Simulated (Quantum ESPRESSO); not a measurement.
# Al2O3(0001), one Al layer on each face: a series in the number of units, part 7 of 13

Aim: how the results for Al2O3(0001), one Al layer on each face change with the number of units.

Quantum ESPRESSO 7.5; plane-wave DFT, PBE, GBRV ultrasoft pseudopotentials.

So far. Step 11 (Electrostatic potential, 2 units): The slope in the vacuum is 0.100 eV/Å for an applied 0.10 V/Å, as it should be. Step 13 (Relaxation with pw.x, 3 units): The relaxation lowers the energy by 340 meV an atom.

**14. SCF with pw.x, 3 units**

Contents of m1.f0.in:

```
&control
  prefix = 'm1.f0'
  outdir = './out'
  pseudo_dir = './pseudo'
  calculation = 'scf'
  tprnfor = .true.
  tefield = .true.
  dipfield = .true.
/
&system
  ibrav = 0
  nat = 15
  ntyp = 2
  ecutwfc = 40
  ecutrho = 200
  occupations = 'fixed'
  edir = 3
  emaxpos = 0.97
  eopreg = 0.04
  eamp = 0.0
  nbnd = 40
/
&electrons
  conv_thr = 1e-09
  mixing_beta = 0.4
  electron_maxstep = 120
  mixing_mode = 'plain'
/
ATOMIC_SPECIES
  Al  26.9815  al_pbe_v1.uspp.F.UPF
  O   15.9990  o_pbe_v1.2.uspp.F.UPF
CELL_PARAMETERS angstrom
  4.81477010500000 0.00000000000000 0.00000000000000
  -2.40738505250000 4.16971322504447 0.00000000000000
  0.00000000000000 0.00000000000000 22.10193302875239
ATOMIC_POSITIONS crystal
  Al  0.333333333300 0.666666666700 0.401091696300
  O   0.341758220100 0.316559490200 0.401627401700
  O   0.683440509800 0.025198729800 0.401627401700
  O   0.974801270200 0.658241779900 0.401627401700
  Al  0.000000000000 0.000000000000 0.441213881900
  Al  0.666666666700 0.333333333300 0.451640289200
  O   0.317443831700 0.000000000000 0.500000000000
  O   -0.000000000000 0.317443831700 0.500000000000
  O   0.682556168300 0.682556168300 0.500000000000
  Al  0.333333333300 0.666666666700 0.548359710800
  Al  0.000000000000 0.000000000000 0.558786118100
  O   0.025198729800 0.683440509800 0.598372598300
  O   0.316559490200 0.341758220100 0.598372598300
  O   0.658241779900 0.974801270200 0.598372598300
  Al  0.666666666700 0.333333333300 0.598908303700
K_POINTS automatic
  6 6 1 0 0 0
```

On the command line:

```bash
$ OMP_NUM_THREADS=1 mpirun -n 8 pw.x -nk 2 -in m1.f0.in > m1.f0.out
```

What it wrote:

```text
[banner, memory and clock lines left out]
Program PWSCF v.7.5 starts
[...]
number of electrons       =        72.00
     number of Kohn-Sham states=           40
     kinetic-energy cutoff     =      40.0000  Ry
     charge density cutoff     =     200.0000  Ry
[...]
number of k points=    20
[...]
Dense  grid:   143175 G-vectors     FFT dimensions: (  45,  45, 192)
[...]
negative rho (up, down):  4.876E-04 0.000E+00
[...]
Starting wfcs are   60 randomized atomic wfcs
[...]
negative rho (up, down):  5.730E-04 0.000E+00
[...]
estimated scf accuracy    <       3.79989820 Ry
[...]
negative rho (up, down):  6.984E-04 0.000E+00
[...]
estimated scf accuracy    <       0.13399629 Ry
[...]
negative rho (up, down):  9.827E-04 0.000E+00
[...]
estimated scf accuracy    <       0.05082862 Ry
[...]
negative rho (up, down):  1.094E-03 0.000E+00
[...]
estimated scf accuracy    <       0.00988012 Ry
[...]
negative rho (up, down):  1.085E-03 0.000E+00
[...]
estimated scf accuracy    <       0.00119176 Ry
[...]
negative rho (up, down):  1.084E-03 0.000E+00
[...]
estimated scf accuracy    <       0.00113412 Ry
[...]
negative rho (up, down):  1.094E-03 0.000E+00
[...]
estimated scf accuracy    <       0.00001230 Ry
[...]
negative rho (up, down):  1.096E-03 0.000E+00
[...]
estimated scf accuracy    <       0.00000917 Ry
[...]
negative rho (up, down):  1.098E-03 0.000E+00
[...]
estimated scf accuracy    <       0.00000094 Ry
[...]
negative rho (up, down):  1.100E-03 0.000E+00
[...]
estimated scf accuracy    <       0.00000001 Ry
[...]
negative rho (up, down):  1.101E-03 0.000E+00
[...]
Total length         40.0959 bohr
[...]
estimated scf accuracy    <          5.9E-09 Ry
[...]
negative rho (up, down):  1.103E-03 0.000E+00
[...]
Computed dipole along edir(3) :
        Dipole                0.0000 Ry au,          0.0000 Debye
        Dipole field          0.0000 Ry au,
        Potential amp.       -0.0000 Ry
        Total length         40.0959 bohr
[...]
highest occupied, lowest unoccupied level (ev):    -2.7259    2.1582
!    total energy              =    -332.64182356 Ry
     estimated scf accuracy    <          8.0E-10 Ry
[...]
one-electron contribution =   -3353.55026194 Ry
     hartree contribution      =    1702.92790604 Ry
     xc contribution           =     -93.53200266 Ry
     ewald contribution        =    1411.51253499 Ry
     electric field correction =       0.00000000 Ry
     convergence has been achieved in  12 iterations
     negative rho (up, down):  1.103E-03 0.000E+00
[...]
Total force =     0.000032     Total SCF correction =     0.000065
[...]
```

Elapsed: 78 s, on 8 MPI ranks of Arm Neoverse N1, shared host; peak memory 0.94 GiB; 10 min of CPU time.

This step gave:

- dipole along the normal: 0 e·Å
- conduction bottom, on the run's zero: 2.158 eV
- gap by band count: 4.884 eV

**15. Ground state, 3 units: field 0.1 V/Å**

m1.f1.in is the input of step 14 with these lines changed:

```diff
@@ -1,3 +1,3 @@
 &control
-  prefix = 'm1.f0'
+  prefix = 'm1.f1'
   outdir = './out'
@@ -19,3 +19,3 @@
   eopreg = 0.04
-  eamp = 0.0
+  eamp = 0.00194469
   nbnd = 40
@@ -27,2 +27,3 @@
   mixing_mode = 'plain'
+  startingpot = 'file'
 /
```

On the command line:

```bash
$ cp -r out/m1.f0.save out/m1.f1.save
$ OMP_NUM_THREADS=1 mpirun -n 8 pw.x -nk 2 -in m1.f1.in > m1.f1.out
```

What it wrote:

```text
[banner, memory and clock lines left out]
Program PWSCF v.7.5 starts
[...]
number of electrons       =        72.00
     number of Kohn-Sham states=           40
     kinetic-energy cutoff     =      40.0000  Ry
     charge density cutoff     =     200.0000  Ry
[...]
number of k points=    20
[...]
Dense  grid:   143175 G-vectors     FFT dimensions: (  45,  45, 192)
[...]
The initial density is read from file :
[...]
negative rho (up, down):  1.103E-03 0.000E+00
[...]
Starting wfcs are   60 randomized atomic wfcs
[...]
negative rho (up, down):  1.102E-03 0.000E+00
[...]
estimated scf accuracy    <       0.00168422 Ry
[...]
negative rho (up, down):  1.102E-03 0.000E+00
[...]
estimated scf accuracy    <       0.00027775 Ry
[...]
negative rho (up, down):  1.102E-03 0.000E+00
[...]
estimated scf accuracy    <       0.00000537 Ry
[...]
negative rho (up, down):  1.102E-03 0.000E+00
[...]
estimated scf accuracy    <       0.00000203 Ry
[...]
negative rho (up, down):  1.102E-03 0.000E+00
[...]
estimated scf accuracy    <       0.00000035 Ry
[...]
negative rho (up, down):  1.102E-03 0.000E+00
[...]
estimated scf accuracy    <       0.00000004 Ry
[...]
negative rho (up, down):  1.102E-03 0.000E+00
[...]
estimated scf accuracy    <          2.2E-09 Ry
[...]
negative rho (up, down):  1.102E-03 0.000E+00
[...]
Computed dipole along edir(3) :
        Dipole                0.1049 Ry au,          0.2666 Debye
        Dipole field          0.0004 Ry au,
        E field amplitude [Ha a.u.]:  1.9447E-03
        Potential amp.        0.1207 Ry
        Total length         40.0959 bohr
[...]
highest occupied, lowest unoccupied level (ev):    -2.7075    2.1510
!    total energy              =    -332.64202737 Ry
     estimated scf accuracy    <          4.7E-10 Ry
[...]
one-electron contribution =   -3353.54821492 Ry
     hartree contribution      =    1702.92589118 Ry
     xc contribution           =     -93.53187684 Ry
     ewald contribution        =    1411.51253499 Ry
     electric field correction =      -0.00036177 Ry
     convergence has been achieved in   8 iterations
     negative rho (up, down):  1.102E-03 0.000E+00
[...]
Total force =     0.009868     Total SCF correction =     0.000072
[...]
```

It took 60 s on 8 MPI ranks; peak memory 0.92 GiB.

Numbers from this step:

| Property | Result |
| --- | --- |
| free energy | -4525.8253 eV |
| dipole along the normal | 0.05550 e·Å |
| valence top, on the run's zero | -2.708 eV |
| conduction bottom, on the run's zero | 2.151 eV |
| gap by band count | 4.859 eV |

**16. Relaxation with pw.x, 3 units: field 0.1 V/Å**

m1.r1.in is the input of step 15 with these lines changed:

```diff
@@ -1,9 +1,11 @@
 &control
-  prefix = 'm1.f1'
+  prefix = 'm1.r1'
   outdir = './out'
   pseudo_dir = './pseudo'
-  calculation = 'scf'
-  tprnfor = .true.
+  nstep = 90
+  forc_conv_thr = 6e-05
+  calculation = 'relax'
   tefield = .true.
   dipfield = .true.
+  etot_conv_thr = 1e-07
 /
@@ -20,10 +22,9 @@
   eamp = 0.00194469
-  nbnd = 40
 /
 &electrons
-  conv_thr = 1e-09
+  conv_thr = 1e-10
   mixing_beta = 0.4
   electron_maxstep = 120
-  mixing_mode = 'plain'
-  startingpot = 'file'
+/
+&ions
 /
```

On the command line:

```bash
$ OMP_NUM_THREADS=1 mpirun -n 8 pw.x -nk 2 -in m1.r1.in > m1.r1.out
```

What it wrote:

```text
[banner, memory and clock lines left out]
Program PWSCF v.7.5 starts
[...]
number of electrons       =        72.00
     number of Kohn-Sham states=           36
     kinetic-energy cutoff     =      40.0000  Ry
     charge density cutoff     =     200.0000  Ry
[...]
number of k points=    20
[...]
Dense  grid:   143175 G-vectors     FFT dimensions: (  45,  45, 192)
[...]
negative rho (up, down):  4.876E-04 0.000E+00
[...]
Starting wfcs are   60 randomized atomic wfcs
[...]
negative rho (up, down):  5.703E-04 0.000E+00
[...]
estimated scf accuracy    <       3.81780174 Ry
[...]
negative rho (up, down):  6.980E-04 0.000E+00
[...]
estimated scf accuracy    <       0.13819520 Ry
[...]
negative rho (up, down):  9.410E-04 0.000E+00
[...]
estimated scf accuracy    <       0.05402001 Ry
[...]
negative rho (up, down):  1.121E-03 0.000E+00
[...]
estimated scf accuracy    <       0.01127477 Ry
[...]
negative rho (up, down):  1.104E-03 0.000E+00
[...]
estimated scf accuracy    <       0.00092329 Ry
[...]
negative rho (up, down):  1.088E-03 0.000E+00
[...]
estimated scf accuracy    <       0.00166264 Ry
[...]
negative rho (up, down):  1.092E-03 0.000E+00
[...]
estimated scf accuracy    <       0.00002046 Ry
[...]
negative rho (up, down):  1.095E-03 0.000E+00
[...]
estimated scf accuracy    <       0.00002860 Ry
[...]
negative rho (up, down):  1.098E-03 0.000E+00
[...]
estimated scf accuracy    <       0.00000172 Ry
[...]
negative rho (up, down):  1.099E-03 0.000E+00
[...]
estimated scf accuracy    <       0.00000004 Ry
[...]
negative rho (up, down):  1.101E-03 0.000E+00
[...]
estimated scf accuracy    <          8.5E-09 Ry
[...]
negative rho (up, down):  1.101E-03 0.000E+00
[...]
estimated scf accuracy    <          1.7E-09 Ry
[...]
negative rho (up, down):  1.102E-03 0.000E+00
[...]
estimated scf accuracy    <          6.9E-10 Ry
[...]
negative rho (up, down):  1.102E-03 0.000E+00
[...]
estimated scf accuracy    <          2.9E-10 Ry
[...]
negative rho (up, down):  1.102E-03 0.000E+00
[...]
highest occupied level (ev):    -2.7076
!    total energy              =    -332.64202737 Ry
     estimated scf accuracy    <          4.6E-12 Ry
[...]
one-electron contribution =   -3353.54823250 Ry
     hartree contribution      =    1702.92590199 Ry
     xc contribution           =     -93.53187033 Ry
     ewald contribution        =    1411.51253499 Ry
     electric field correction =      -0.00036153 Ry
     convergence has been achieved in  15 iterations
     negative rho (up, down):  1.102E-03 0.000E+00
[...]
Total force =     0.009863     Total SCF correction =     0.000004
[...]
negative rho (up, down):  1.102E-03 0.000E+00
[...]
negative rho (up, down):  1.102E-03 0.000E+00
[...]
estimated scf accuracy    <       0.00007961 Ry
[...]
negative rho (up, down):  1.102E-03 0.000E+00
[...]
estimated scf accuracy    <       0.00000703 Ry
[...]
negative rho (up, down):  1.102E-03 0.000E+00
[...]
estimated scf accuracy    <       0.00000056 Ry
[...]
negative rho (up, down):  1.102E-03 0.000E+00
[...]
estimated scf accuracy    <       0.00000014 Ry
[...]
negative rho (up, down):  1.102E-03 0.000E+00
[...]
estimated scf accuracy    <       0.00000010 Ry
[...]
negative rho (up, down):  1.102E-03 0.000E+00
[...]
estimated scf accuracy    <       0.00000006 Ry
[...]
negative rho (up, down):  1.102E-03 0.000E+00
[...]
estimated scf accuracy    <          5.6E-10 Ry
[...]
negative rho (up, down):  1.102E-03 0.000E+00
[...]
estimated scf accuracy    <          4.2E-10 Ry
[...]
negative rho (up, down):  1.102E-03 0.000E+00
[...]
estimated scf accuracy    <          1.1E-10 Ry
[...]
negative rho (up, down):  1.102E-03 0.000E+00
[...]
highest occupied level (ev):    -2.7102
!    total energy              =    -332.64208210 Ry
     estimated scf accuracy    <          1.6E-11 Ry
[...]
one-electron contribution =   -3353.54649735 Ry
     hartree contribution      =    1702.92555969 Ry
     xc contribution           =     -93.53191059 Ry
     ewald contribution        =    1411.51120030 Ry
     electric field correction =      -0.00043414 Ry
     convergence has been achieved in  10 iterations
     negative rho (up, down):  1.102E-03 0.000E+00
[...]
Total force =     0.003248     Total SCF correction =     0.000010
[...]
negative rho (up, down):  1.102E-03 0.000E+00
[...]
negative rho (up, down):  1.102E-03 0.000E+00
[...]
estimated scf accuracy    <       0.00000442 Ry
[...]
negative rho (up, down):  1.102E-03 0.000E+00
[...]
estimated scf accuracy    <       0.00000051 Ry
[...]
negative rho (up, down):  1.102E-03 0.000E+00
[...]
estimated scf accuracy    <       0.00000006 Ry
[...]
negative rho (up, down):  1.102E-03 0.000E+00
[...]
estimated scf accuracy    <       0.00000002 Ry
[...]
negative rho (up, down):  1.102E-03 0.000E+00
[...]
estimated scf accuracy    <          6.3E-09 Ry
[...]
negative rho (up, down):  1.102E-03 0.000E+00
[...]
estimated scf accuracy    <          3.7E-09 Ry
[...]
negative rho (up, down):  1.102E-03 0.000E+00
[...]
estimated scf accuracy    <          1.0E-10 Ry
[...]
negative rho (up, down):  1.102E-03 0.000E+00
[...]
estimated scf accuracy    <          7.5E-11 Ry
[...]
negative rho (up, down):  1.102E-03 0.000E+00
[...]
estimated scf accuracy    <          4.1E-11 Ry
[...]
negative rho (up, down):  1.102E-03 0.000E+00
[...]
highest occupied level (ev):    -2.7105
!    total energy              =    -332.64209398 Ry
     estimated scf accuracy    <          7.2E-13 Ry
[...]
one-electron contribution =   -3353.54307203 Ry
     hartree contribution      =    1702.92408203 Ry
     xc contribution           =     -93.53189582 Ry
     ewald contribution        =    1411.50924434 Ry
     electric field correction =      -0.00045249 Ry
     convergence has been achieved in  10 iterations
     negative rho (up, down):  1.102E-03 0.000E+00
[...]
Total force =     0.003031     Total SCF correction =     0.000002
[...]
negative rho (up, down):  1.102E-03 0.000E+00
[...]
negative rho (up, down):  1.102E-03 0.000E+00
[...]
estimated scf accuracy    <       0.00000229 Ry
[...]
negative rho (up, down):  1.102E-03 0.000E+00
[...]
estimated scf accuracy    <       0.00000030 Ry
[...]
negative rho (up, down):  1.102E-03 0.000E+00
[...]
estimated scf accuracy    <       0.00000006 Ry
[...]
negative rho (up, down):  1.102E-03 0.000E+00
[...]
estimated scf accuracy    <       0.00000001 Ry
[...]
negative rho (up, down):  1.102E-03 0.000E+00
[...]
estimated scf accuracy    <          2.1E-09 Ry
[...]
negative rho (up, down):  1.102E-03 0.000E+00
[...]
estimated scf accuracy    <          1.1E-09 Ry
[...]
negative rho (up, down):  1.102E-03 0.000E+00
[...]
highest occupied level (ev):    -2.7106
!    total energy              =    -332.64210562 Ry
     estimated scf accuracy    <          1.8E-11 Ry
[...]
one-electron contribution =   -3353.53934167 Ry
     hartree contribution      =    1702.92247292 Ry
     xc contribution           =     -93.53187202 Ry
     ewald contribution        =    1411.50710162 Ry
     electric field correction =      -0.00046648 Ry
     convergence has been achieved in   7 iterations
     negative rho (up, down):  1.102E-03 0.000E+00
[...]
Total force =     0.002917     Total SCF correction =     0.000011
[...]
negative rho (up, down):  1.102E-03 0.000E+00
[...]
negative rho (up, down):  1.102E-03 0.000E+00
[...]
estimated scf accuracy    <       0.00000344 Ry
[...]
negative rho (up, down):  1.102E-03 0.000E+00
[...]
estimated scf accuracy    <       0.00000050 Ry
[...]
negative rho (up, down):  1.102E-03 0.000E+00
[...]
estimated scf accuracy    <       0.00000013 Ry
[...]
negative rho (up, down):  1.102E-03 0.000E+00
[...]
estimated scf accuracy    <       0.00000002 Ry
[...]
negative rho (up, down):  1.102E-03 0.000E+00
[...]
estimated scf accuracy    <          3.6E-09 Ry
[...]
negative rho (up, down):  1.102E-03 0.000E+00
[...]
estimated scf accuracy    <          1.8E-09 Ry
[...]
negative rho (up, down):  1.102E-03 0.000E+00
[...]
estimated scf accuracy    <          2.9E-11 Ry
[...]
negative rho (up, down):  1.102E-03 0.000E+00
[...]
estimated scf accuracy    <          4.8E-11 Ry
[...]
negative rho (up, down):  1.102E-03 0.000E+00
[...]
highest occupied level (ev):    -2.7108
!    total energy              =    -332.64212107 Ry
     estimated scf accuracy    <          5.3E-12 Ry
[...]
one-electron contribution =   -3353.53411342 Ry
     hartree contribution      =    1702.92026036 Ry
     xc contribution           =     -93.53183033 Ry
     ewald contribution        =    1411.50404615 Ry
     electric field correction =      -0.00048383 Ry
     convergence has been achieved in   9 iterations
     negative rho (up, down):  1.102E-03 0.000E+00
[...]
negative rho (up, down):  1.103E-03 0.000E+00
[...]
negative rho (up, down):  1.103E-03 0.000E+00
[...]
estimated scf accuracy    <       0.00000184 Ry
[...]
negative rho (up, down):  1.103E-03 0.000E+00
[...]
estimated scf accuracy    <       0.00000022 Ry
[...]
negative rho (up, down):  1.102E-03 0.000E+00
[...]
estimated scf accuracy    <       0.00000002 Ry
[...]
negative rho (up, down):  1.102E-03 0.000E+00
[...]
estimated scf accuracy    <          3.1E-09 Ry
[...]
negative rho (up, down):  1.102E-03 0.000E+00
[...]
estimated scf accuracy    <          2.6E-10 Ry
[...]
negative rho (up, down):  1.102E-03 0.000E+00
[...]
estimated scf accuracy    <          3.1E-11 Ry
[...]
negative rho (up, down):  1.102E-03 0.000E+00
[...]
highest occupied level (ev):    -2.7120
!    total energy              =    -332.64217437 Ry
     estimated scf accuracy    <          3.6E-12 Ry
[...]
one-electron contribution =   -3353.51769899 Ry
     hartree contribution      =    1702.91329736 Ry
     xc contribution           =     -93.53167952 Ry
     ewald contribution        =    1411.49447458 Ry
     electric field correction =      -0.00056780 Ry
     convergence has been achieved in   7 iterations
     negative rho (up, down):  1.102E-03 0.000E+00
[...]
Total force =     0.000683     Total SCF correction =     0.000005
[...]
negative rho (up, down):  1.103E-03 0.000E+00
[...]
negative rho (up, down):  1.103E-03 0.000E+00
[...]
estimated scf accuracy    <       0.00000017 Ry
[...]
negative rho (up, down):  1.103E-03 0.000E+00
[...]
Computed dipole along edir(3) :
        Dipole                0.1806 Ry au,          0.4591 Debye
        Dipole field          0.0008 Ry au,
        E field amplitude [Ha a.u.]:  1.9447E-03
        Potential amp.        0.0952 Ry
        Total length         40.0959 bohr
[...]
estimated scf accuracy    <       0.00000002 Ry
[...]
negative rho (up, down):  1.102E-03 0.000E+00
[...]
```

The job ended after 12 min (8 MPI ranks; peak memory 0.93 GiB; 1.6 h of CPU time).

Step by step:

| step | energy less that of the first step (eV) | largest force (eV/Å) |
| --- | --- | --- |
| 1 | 0.0000 | 0.0858 |
| 2 | -0.0007 | 0.0518 |
| 3 | -0.0009 | 0.0433 |
| 4 | -0.0011 | 0.0369 |
| 5 | -0.0013 | 0.0289 |
| 6 | -0.0015 | 0.0278 |
| 7 | -0.0018 | 0.0245 |
| 8 | -0.0019 | 0.0173 |
| 9 | -0.0020 | 0.0122 |
| 10 | -0.0020 | 0.0105 |
| 11 | -0.0020 | 0.0078 |
| 12 | -0.0020 | 0.0034 |
| 13 | -0.0020 | 0.0028 |
| 14 | -0.0020 | 0.0019 |
| 15 | -0.0020 | 0.0014 |

The atoms that moved most (Å):

| atom | dx | dy | dz | length |
| --- | --- | --- | --- | --- |
| Al1 | 0.000 | 0.000 | 0.023 | 0.023 |
| Al15 | 0.000 | 0.000 | 0.022 | 0.022 |
| Al5 | 0.000 | 0.000 | -0.007 | 0.007 |
| Al11 | 0.000 | 0.000 | -0.007 | 0.007 |
| O7 | 0.000 | -0.004 | -0.005 | 0.006 |
| O9 | -0.003 | 0.002 | -0.005 | 0.006 |
| O8 | 0.003 | 0.002 | -0.005 | 0.006 |

Numbers from this step:

| Quantity | Value |
| --- | --- |
| free energy | -4525.8274 eV |
| dipole along the normal | 0.09592 e·Å |
| valence top, on the run's zero | -2.714 eV |

(Continued in part 8 of 13.)

[Logs are printed without paths, hosts, clocks, repeated set-up lines and the standing remarks that a program may print on its own settings, such as how far it seeks lower states.]

[Hosts, paths, dates, database ids (printed as entryN), source tags and the programs' standing remarks are cut or masked in the printed files.]

[Maps of the electrostatic potential energy from the unnamed code leave out the sawtooth potential of an applied field or a dipole correction, so their vacuum need not be flat; planar profiles and work functions include it.]
